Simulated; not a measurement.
# SnS (rocksalt (001) film, 3 layers): band gap by G0W0 on PBEsol

Wanted: the fundamental gap of SnS (rocksalt (001) film, 3 layers) with a many-body correction, and what it costs.

Main program and level: unnamed code; PBEsol, then G0W0 on it, plane waves, PAW.

## Step 1: The starting structure

The cell holds 6 atoms: 3 Sn and 3 S. Its edges and angles: a = 4.101 Å, b = 4.101 Å, c = 34.200 Å, α = 90.0°, β = 90.0°, γ = 90.0°. It derives from SnS. Vacuum lies along c.

The structure was relaxed with PBEsol (ions only). The runs that relaxed it are not among those shown. The Coulomb interaction is cut off across the vacuum.

## Step 2: Bands along the symmetry lines

The cheap functional maps the bands first; the places of the edges decide which points the dearer methods must see.

This step: DFT, PBEsol, plane waves, PAW; PAW set soft_1.

Contents of input.yaml:

```yaml
crystal:
  lattice:
    - [4.1012193309, 0.0, 0.0]
    - [0.0, 4.1012193309, 0.0]
    - [0.0, 0.0, 34.2]
  atoms:
    - { symbol: Sn, position: [0.0, 0.0, 0.4192898877] }
    - { symbol: S, position: [0.5, 0.5, 0.4193366092] }
    - { symbol: Sn, position: [0.5, 0.5, 0.5] }
    - { symbol: S, position: [0.0, 0.0, 0.5] }
    - { symbol: Sn, position: [0.0, 0.0, 0.5807101123] }
    - { symbol: S, position: [0.5, 0.5, 0.5806633908] }
  periodic: [true, true, false]
kpoints:
  mp_grid: { grid: [6, 6, 1] }
  band_path:
    path: [[0, 0, 0], [0.5, 0, 0], [0.5, 0.5, 0], [0, 0.5, 0], [0, 0, 0]]
    npoints: 10
hamiltonian:
  xc: pbesol
  pseudopotentials: { kind: paw, paw: { folder: soft_1 }, xc_functional: pbe }
scf:
  occupations: { method: fermi_dirac, width: 0.02 }
  n_extra_bands: 6
output:
  eigenvalues: true
  write_density: true
  write_potential: true
  elf: true
  volumetric_format: npy
```

Command:

```console
$ dft run input.yaml --threads 8 --pin off --max-ram 17510MiB --backend cpu --events-out ev --progress --plain --runs-dir out
```

Numbers of over 12 decimals in the logs are rounded to 6 here.

Log:

```text
scf.n_extra_bands = 6 over 30 filled bands (N_el = 60.0): the run solves 36 bands
Engine: dft, aarch64-unknown-linux-gnu
Pseudopotentials: kind: paw
Pseudopotential: Sn, paw, valence charge 14, recommended cutoff 420 eV (normal), soft_1/Sn.paw
Pseudopotential: S, paw, valence charge 6, recommended cutoff 420 eV (normal), soft_1/S.paw
Functional definition: PBEsol
  exchange = pbesol_x
  correlation = pbesol_c
Crystal: 6 atoms, lattice volume = 575.244 Å³
Basis set: ecut = 420 eV, 11283 PW (Γ)
Bands: 36, of which v1, the nominal top of the filled ones, is band 30 counted from 1 (29 counted from 0)
Symmetry: 16 space group operations
Space group: P4/mmm (ITA 123), of the structure as read, at distance tolerance 8.3e-5 Å
k-points: 10 of 36
Non-local potential: Sn, projectors of the file, l = 0: 2, l = 1: 2, l = 2: 2, l = 3: 1
Non-local potential: S, projectors of the file, l = 0: 2, l = 1: 2, l = 2: 1
PAW form: soft (Blöchl's): semilocal exchange-correlation on the pseudo side does not see the compensation charge
PAW frozen core: Sn, regenerated for the run's functional, and the local potential with it (the file was generated under x = pbe(κ = 0.804, μ = 0.219515), c = pbe(β = 0.066725))
PAW frozen core: S, regenerated for the run's functional, and the local potential with it (the file was generated under x = pbe(κ = 0.804, μ = 0.219515), c = pbe(β = 0.066725))
PAW one-centre angular grid: Sn, 590 points (default); XC on 64 Gauss nodes
PAW one-centre angular grid: S, 110 points (default); XC on 64 Gauss nodes
Initial density: superposition of atomic densities (neutral atoms: chi_scale 0, normalization atom)
Initial wavefunctions: pseudopotential atomic-orbital guess
Functional: x = pbesol(κ = 0.804, μ = 0.123457), c = pbesol(β = 0.046)
SCF iter   1: F=—  HF=-20507.372953 eV  |F-HF|=—  |Δ(HF+E_count)|=         —  Δρ=1.65e-2  dr2=3.86e0  ethr=3.10e-3  ⟨swp⟩=18.7  Hψ=2611  notcnv=0
preconditioner: auto → Resta (q_TF=auto, 1.872 Å⁻¹)  ε∞=1.6  [insulator: Δε(μ)=0.523 eV  Ē_g=15.823 eV  σ=0.020 eV  W_gap=1.00  n_scr=64 (ndim 8)  ℏωp=12.0 eV  f_vac=0.703  D(μ)=0.00/eV (n_scr^D=0)  ε∞_Penn≈1.6  vacuum switching on, ρ_ref=1.8e-2 e/Å³]
SCF iter   2: F=—  HF=-20506.310520 eV  |F-HF|=—  |Δ(HF+E_count)|=    1.06e0  Δρ=7.02e-3  dr2=2.70e-1  ethr=3.10e-3  ⟨swp⟩=4.2  Hψ=775  notcnv=0  defer=13
SCF iter   3: F=—  HF=-20506.262594 eV  |F-HF|=—  |Δ(HF+E_count)|=   4.79e-2  Δρ=2.95e-3  dr2=4.99e-2  ethr=4.50e-4  ⟨swp⟩=3.5  Hψ=676  notcnv=0  defer=13
SCF iter   4: F=—  HF=-20506.266807 eV  |F-HF|=—  |Δ(HF+E_count)|=   4.21e-3  Δρ=1.05e-3  dr2=4.88e-2  ethr=8.32e-5  ⟨swp⟩=4.6  Hψ=728  notcnv=0  defer=13
SCF iter   5: F=—  HF=-20506.259430 eV  |F-HF|=—  |Δ(HF+E_count)|=   7.38e-3  Δρ=3.43e-4  dr2=8.43e-4  ethr=8.14e-5  ⟨swp⟩=3.8  Hψ=579  notcnv=0  defer=13
SCF iter   6: F=—  HF=-20506.259632 eV  |F-HF|=—  |Δ(HF+E_count)|=   2.02e-4  Δρ=2.44e-4  dr2=2.34e-4  ethr=1.40e-6  ⟨swp⟩=3.1  Hψ=803  notcnv=0  defer=13
SCF iter   7: F=—  HF=-20506.259666 eV  |F-HF|=—  |Δ(HF+E_count)|=   3.34e-5  Δρ=1.34e-4  dr2=1.20e-4  ethr=3.90e-7  ⟨swp⟩=3.0  Hψ=778  notcnv=0  defer=13
SCF iter   8: F=—  HF=-20506.259625 eV  |F-HF|=—  |Δ(HF+E_count)|=   4.12e-5  Δρ=4.58e-5  dr2=1.41e-5  ethr=2.01e-7  ⟨swp⟩=2.3  Hψ=635  notcnv=0  defer=13
SCF iter   9: F=—  HF=-20506.259735 eV  |F-HF|=—  |Δ(HF+E_count)|=   1.10e-4  Δρ=7.83e-6  dr2=5.44e-7  ethr=2.35e-8  ⟨swp⟩=2.8  Hψ=748  notcnv=0  defer=13
SCF iter  10: F=-20506.259735 eV  HF=-20506.259735 eV  |F-HF|=1.33e-8  |Δ(HF+E_count)|=   4.08e-8  Δρ=2.46e-6  dr2=3.16e-8  ethr=1.67e-10  ⟨swp⟩=18.4  Hψ=1721  notcnv=0
SCF 1 converged in 10 iterations: F = -20506.259735 eV  dr2 = 3.16e-8
  greatest PAW one-centre occupation: 0.993 electrons in one spin orbital (limit 2), on the Sn atom at site 2 (counted from 0), in its partial waves of l = 2
NSCF: frozen V_eff on 41 k-points
WARN: The output density's exchange-correlation potential varies sharply where the density is thin. Do not read a vacuum level from v_tot or v_xc, or from such a field of the output density. On a cell that repeats whose density bears no net charge and no dipole along the vacuum's axis use v_es (v_loc + v_h of the components); under efield.dipole_correction with no amplitude use v_es + v_field, which holds any externa [...]
SCF converged after 10 iterations
Free energy (F): -20506.259735 eV
Harris-Foulkes:  -20506.259735 eV  (|F-HF|=1.33e-8)
Internal energy: -20506.259708 eV  (E = F + TS)
E sigma→0 (E₀):  -20506.259722 eV
Entropy (-TS):   -0.000026 eV (-0.004 meV/atom)
Fermi energy:    -3.961539 eV
--- Per-component energies (eV) ---
  E_band       = -1070.533543
  E_kinetic    = 811.186274
  E_local      = -117850.412506  (includes V_loc(G=0)·N_el)
  E_nonlocal   = 545.647709
  E_hartree    = 58449.970727
  E_xc         = -636.305516
  E_vxc        = -485.814429  (∫ρ·V_xc dr)
  E_paw        = -14659.085067  (= ΣΔE_a)
  E_vpaw       = -991.068118  (= ΣTr[D̂ρ^β])
  E_aug_tail   = 0.000866  (compensation charges beyond the density's cutoff)
  E_ewald      = 52831.697438
  E_core_change = 1.040367  (= ΣΔE_core)
  E_smearing   = -0.000026  (= −TS)
  E_closure    = 0.000000  (closes the sum)
  Σ components = -20506.259735   (vs F -20506.259735, Δ=0.00e0)
--- Band table (eV; the first three rows and the last of 10) ---
  k-point 0: bands = [... 26 lower, -6.8348, -6.8348, -6.2147, -5.9521, -2.2126, -2.0984, -1.1924 (-1.1924°), -0.2027 (-0.2250°), ... 2 higher]
  k-point 1: bands = [... 26 lower, -6.6907, -6.3207, -5.9035, -5.7241, -2.5739, -2.0168, -0.9920, -0.9813, ... 2 higher]
  k-point 2: bands = [... 26 lower, -6.4228, -5.4844, -5.2677, -4.5995, -3.4840, -2.5534, -2.4722, -2.1860, ... 2 higher]
  k-point 9: bands = [... 26 lower, -8.3216, -7.3541, -7.1408, -5.1956, -2.6607, -0.6562, -0.6562, -0.4484, ... 2 higher]
  ° read free of the cell's end (the report's vacuum.weakly_bound_levels)
```

It took 6 s on 8 threads of Arm Neoverse V1, shared host; peak memory 1.3 GiB; 44 s of CPU time.

This step gave:

```
filled bands                    : 30
gap                             : 0.2725 eV
valence top at                  : k = (0.450, 0.000, 0.000)
conduction bottom at            : X
least direct gap                : 0.2894 eV
cell height                     : 34.2 Å
thickness between outer atoms   : 5.521 Å
ionisation potential (top face) : 4.089 eV
electron affinity (top face)    : 3.817 eV
```

The gap is indirect, with the least direct gap 0.017 eV higher.

Electronic bands along the path, in eV, zero at the top of the highest nominally filled band:

| point | band 27 | band 28 | band 29 | band 30 | band 31 | band 32 | band 33 | band 34 |
| --- | --- | --- | --- | --- | --- | --- | --- | --- |
| Γ | -2.75 | -2.75 | -2.13 | -1.86 | 1.88 | 1.99 | 2.90 | 3.89 |
| halfway | -2.46 | -1.83 | -1.60 | -1.10 | 1.09 | 2.19 | 2.33 | 2.38 |
| X | -2.21 | -0.76 | -0.21 | -0.02 | 0.27 | 0.42 | 1.00 | 1.09 |
| halfway | -2.98 | -2.51 | -2.47 | -1.04 | 0.85 | 2.52 | 2.69 | 2.82 |
| S | -4.23 | -3.26 | -3.05 | -1.11 | 1.43 | 3.43 | 3.43 | 3.64 |
| halfway | -2.98 | -2.51 | -2.47 | -1.04 | 0.85 | 2.52 | 2.69 | 2.82 |
| Y | -2.21 | -0.76 | -0.21 | -0.02 | 0.27 | 0.42 | 1.00 | 1.09 |
| halfway | -2.46 | -1.83 | -1.60 | -1.10 | 1.09 | 2.19 | 2.33 | 2.38 |
| Γ | -2.75 | -2.75 | -2.13 | -1.86 | 1.88 | 1.99 | 2.90 | 3.89 |

Valence density in the ca plane at fractional y = 0.000, with atoms of Sn and S within 0.2 Å of it. It is the smooth field of the valence electrons, not physical close to the nuclei.

Values in units of 1e0 e/Å³, 6 rows by 16 columns, each cell a mean:
```
0.0 0.0 0.0 0.0 0.0 0.0 0.1 1.7 4.6 0.3 0.8 0.8 0.3 4.6 1.7 0.1
0.0 0.0 0.0 0.0 0.0 0.0 0.0 0.2 0.3 0.1 0.3 0.3 0.1 0.3 0.2 0.0
0.0 0.0 0.0 0.0 0.0 0.0 0.0 0.0 0.1 0.0 0.1 0.1 0.0 0.1 0.0 0.0
0.0 0.0 0.0 0.0 0.0 0.0 0.0 0.1 0.1 0.0 0.1 0.1 0.0 0.1 0.1 0.0
0.0 0.0 0.0 0.0 0.0 0.0 0.0 0.4 0.8 0.1 0.5 0.5 0.1 0.8 0.4 0.0
0.0 0.0 0.0 0.0 0.0 0.0 0.1 2.4 6.6 0.4 0.8 0.8 0.4 6.6 2.4 0.1
```
Columns run along c (16.0 Å, from fractional 0.19 to 0.65 of the cell), rows up along a (4.1 Å). Atoms in or near the plane, at fractional coordinates: Sn at (0.42, 0.00), S at (0.50, 0.00), Sn at (0.58, 0.00).

ELF in the ca plane at fractional y = 0.000, with atoms of Sn and S within 0.2 Å of it. It is the smooth field of the valence electrons, not physical close to the nuclei.

Ten even steps from '0' (0.00) to '9' (0.84), each cell a mean:
```
00000000000000014775410023599426973310025775
00000000000000002466432232379999953332245663
00000000000000000134443332247998621233344421
00000000000000000011222211013454210122222100
00000000000000000000001100000111000001100000
00000000000000000000000000000000000000000000
00000000000000000000111110001222100011111000
00000000000000000123333321135776411223333210
00000000000000001355443332369999842333345542
00000000000000013676420133489768963320135774
00000000000000014775300023598105973200014686
```
Columns run along c (16.0 Å, from fractional 0.19 to 0.65 of the cell), rows up along a (4.1 Å). Atoms in or near the plane, at fractional coordinates: Sn at (0.42, 0.00), S at (0.50, 0.00), Sn at (0.58, 0.00).

## Step 3: G0W0 on the 4×4×1 mesh

G0W0 replaces the xc potential by the self-energy, built once from these orbitals. Only a window of levels is corrected, while the sums run over the empty bands that the input names. This step takes PAW set soft_1 files.

This step: G0W0 on PBEsol, plane waves, PAW; PAW set soft_1.

input.yaml, the sections that differ from step 2:

```yaml
kpoints:
  mp_grid: { grid: [4, 4, 1] }
scf:
  occupations: { method: fixed }
  convergence: { dr2_threshold: 1.0e-10 }
gw:
  n_empty_bands: 461
  ecut_chi: 50.0
  qp_bands: [v2, c2]
  qp_kpoints: band_edges
  screening: { model: contour_deformation }
# crystal, hamiltonian: as in step 2
# output: removed
```

Log:

```text
[...]
Crystal: 6 atoms, lattice volume = 575.244 Å³
Basis set: ecut = 420 eV, 11283 PW (Γ)
Bands: 36, of which v1, the nominal top of the filled ones, is band 30 counted from 1 (29 counted from 0)
Symmetry: 16 space group operations
[...]
k-points: 6 of 16
[...]
SCF iter   1: F=—  HF=-20507.341994 eV  |F-HF|=—  |Δ(HF+E_count)|=         —  Δρ=1.64e-2  dr2=3.82e0  ethr=3.10e-3  ⟨swp⟩=7.8  Hψ=1047  notcnv=0  defer=19
[...]
SCF iter  12: F=-20506.239830 eV  HF=-20506.239830 eV  |F-HF|=3.64e-12  |Δ(HF+E_count)|=  3.27e-11  Δρ=7.17e-8  dr2=3.84e-11  ethr=1.00e-12  ⟨swp⟩=39.7  Hψ=1684  notcnv=0
SCF 1 converged in 12 iterations: F = -20506.239830 eV  dr2 = 3.84e-11
[...]
NSCF: frozen V_eff on 6 k-points
G₀W₀ screening: q 1/6
[... further progress lines ...]
SCF converged after 12 iterations
Free energy (F): -20506.239830 eV
[...]
Internal energy: -20506.239830 eV  (E = F + TS)
E sigma→0 (E₀):  -20506.239830 eV
Fermi energy:    -4.095605 eV
[...]
--- Band table (eV; the first three rows and the last of 6) ---
  k-point 0: bands = [... 26 lower, -6.8326, -6.8326, -6.2052, -5.9474, -2.2086, -2.0903, -1.1825 (-1.1824°), -0.2001 (-0.2227°), ... 2 higher]
  k-point 1: bands = [... 26 lower, -6.5449, -5.9165, -5.6820, -5.1842, -2.9958, -1.8877, -1.7531, -1.6968, ... 2 higher]
  k-point 2: bands = [... 26 lower, -6.2995, -4.8367, -4.2992, -4.0956, -3.8132, -3.6694, -3.0826, -2.9884, ... 2 higher]
  k-point 5: bands = [... 26 lower, -8.3176, -7.3418, -7.1393, -5.1853, -2.6586, -0.6470, -0.6470, -0.4474, ... 2 higher]
  ° read free of the cell's end (the report's vacuum.weakly_bound_levels)
--- G₀W₀: contour deformation, 8 samples at zero and on the imaginary axis and 1 off it, 16 q-points, 461 empty bands' worth ---
  eigenvalues of the whole cell's RPA ε∞ on this k-mesh (on a slab, of 1 + 4πα/V) = 1.2337, 28.5370, 28.5370; static W/v taken at q = 0 is 0.194806
  gw.qp_kpoints: band_edges: 3 of 6 stored k-points solved, in 1 pass; an edge of the gap read off the rows below is read off those points alone
    valence top: of the k-points left out ik 4 came nearest to being solved in a further pass, in band 30 (counted from 1, as in the quasiparticle table): it holds the edge there only if its correction is more favourable than any solved in that band by at least 1.027 eV; those differ by 0.151 eV
    conduction bottom: of the k-points left out ik 4 came nearest to being solved in a further pass, in band 31 (counted from 1, as in the quasiparticle table): it holds the edge there only if its correction is more favourable than any solved in that band by at least 0.580 eV; those differ by 0.034 eV
    ik  band        ε_KS         Σx   Σc(E_QP)       V_xc       Z   E_QP_lin       E_QP  E_QP is
     0    29     -6.2052   -14.8893     2.0266   -12.8990  0.6288    -6.1699    -6.1690  root
     0    30     -5.9474   -17.2643     2.1839   -15.1812  0.6275    -5.8475    -5.8465  root
     0    31     -2.2086    -8.9050    -3.4680   -12.6135  0.6206    -1.9560    -1.9682  root
     0    32     -2.0903    -5.5092    -3.3382    -8.9165  0.6602    -2.0207    -2.0212  root
     2    29     -4.2992   -15.4684     0.8630   -14.8001  0.6437    -4.1089    -4.1045  root
     2    30     -4.0956   -14.8051     0.4778   -14.5792  0.6534    -3.8503    -3.8437  root
     2    31     -3.8132    -8.0870    -3.3028   -11.6161  0.6599    -3.5778    -3.5869  root
     2    32     -3.6694    -9.1036    -3.1883   -12.5591  0.6579    -3.3880    -3.4022  root
     3    29     -5.2113   -15.8608     1.3920   -14.5953  0.6282    -5.0870    -5.0849  root
     3    30     -4.8826   -15.8597     1.2204   -14.8139  0.6446    -4.7116    -4.7079  root
     3    31     -2.9927    -8.7892    -3.4006   -12.4500  0.6478    -2.7185    -2.7325  root
     3    32     -2.8008    -8.5184    -3.4845   -12.2897  0.6459    -2.5007    -2.5141  root
```

The job ended after 79 s (8 threads; peak memory 5.9 GiB; 9.9 min of CPU time).

Numbers from this step:

- bands summed: 491
- plane waves in the screening matrix: 491
- q-points in the mesh: 16
- G0W0 gap on the mesh: 0.2567 eV
- k of the valence top: 0, -0.5, 0
- k of the conduction bottom: 0, -0.5, 0
- starting gap on the mesh: 0.2824 eV
- Z at the valence top: 0.6534
- Z at the conduction bottom: 0.6599
- least direct G0W0 gap on the computed points: 0.2567 eV

The gap on the mesh goes from 0.28 eV to 0.26 eV, a correction of −0.03 eV. Between the two edge states, bare exchange in place of the xc potential would open the gap by 3.75 eV, and correlation takes back 3.78 eV.

Limits: finite bands, cutoff and mesh; coarse mesh for a sheet; no spin-orbit coupling. v1 is the top filled band, c1 the lowest empty one. The levels before and after the correction (eV, zero at the valence-band top of each column):

|  | conduction bottom | valence top |
| --- | --- | --- |
| Kohn-Sham | 0.28 | 0.00 |
| G0W0 | 0.26 | 0.00 |

|  | level | occupation | energy (eV) |
| --- | --- | --- | --- |
| Kohn-Sham | (0 -0.5 0) v2 | 2 | -0.204 |
| Kohn-Sham | (0 -0.5 0) v1 | 2 | 0.000 |
| Kohn-Sham | (0 -0.5 0) c1 | 0 | 0.282 |
| Kohn-Sham | (0 -0.5 0) c2 | 0 | 0.426 |
| G0W0 | (0 -0.5 0) v2 | 2 | -0.261 |
| G0W0 | (0 -0.5 0) v1 | 2 | 0.000 |
| G0W0 | (0 -0.5 0) c1 | 0 | 0.257 |
| G0W0 | (0 -0.5 0) c2 | 0 | 0.442 |

[end of part 1 of 2]

[Paths, hosts, dates, memory and timing lines, banners, echoed tables and standing remarks are left out of the program output.]

[Logs are printed without paths, hosts, clocks, repeated set-up lines and the standing remarks that a program may print on its own settings, such as how far it seeks lower states.]

[Runs of the session that timed out or met a known fault of the program may be left out.]

[Cells called generated may have been cut or substituted from an entry of the Crystallography Open Database or the Materials Project.]

[Hosts, paths, dates, database ids (printed as entryN), source tags and the programs' standing remarks are cut or masked in the printed files.]
